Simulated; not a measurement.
Computed results, one entry a study.

### Au(100) + 4 layers Pd(100) / 4.0 Å vacuum / Au(100): current against voltage

The cell holds 28 atoms: 24 Au and 4 Pd. Cell: a = 2.884 Å, b = 2.884 Å, c = 70.073 Å, α = 90.0°, β = 90.0°, γ = 90.0°. It derives from Au and Pd. Regions: left lead, 16 atoms (12 Au and 4 Pd); right lead, 12 atoms (12 Au). Vacuum lies along c.

- method: plane-wave DFT, PBE, PAW files; density and current solved under bias between two reservoirs (Landauer), atoms on ideal sites; PAW set soft_1 (and 1 further level or step)
- program: unnamed code
- settings of one run: cutoff 420 eV, 7×7×1 k-mesh, Fermi-Dirac occupations, smearing width 0.1 eV, lead face Au(100), overlayer Pd(100), overlayer layers 4, gap 4 A, plane to plane, PAW set soft 1
- cost: 1 run, 26 min in all on 4 threads of Arm Neoverse V1, shared host (the runs of this entry)
- notes: The program’s warnings: xc potential rough in thin density. Spin-orbit coupling is left out, which matters for Au.
- conductance at 0 V: 2.0e14 S/m²
- current density at -1 V: -2.02e14 A/m²
- current density at -0.5 V: -9.93e13 A/m²
- current density at 0.5 V: 1.00e14 A/m²
- current density at 1 V: 2.13e14 A/m²
- voltage drop at 1 V: 0.772 V

The junction passes 2.1e14 A/m² at 1 V and has a conductance of 2.0e14 S/m² at 0 V. With 0.22 G0 per surface cell the junction lies between tunnelling and contact.

[Hosts, paths, dates, database ids (printed as entryN), source tags and the programs' standing remarks are cut or masked in the printed files.]
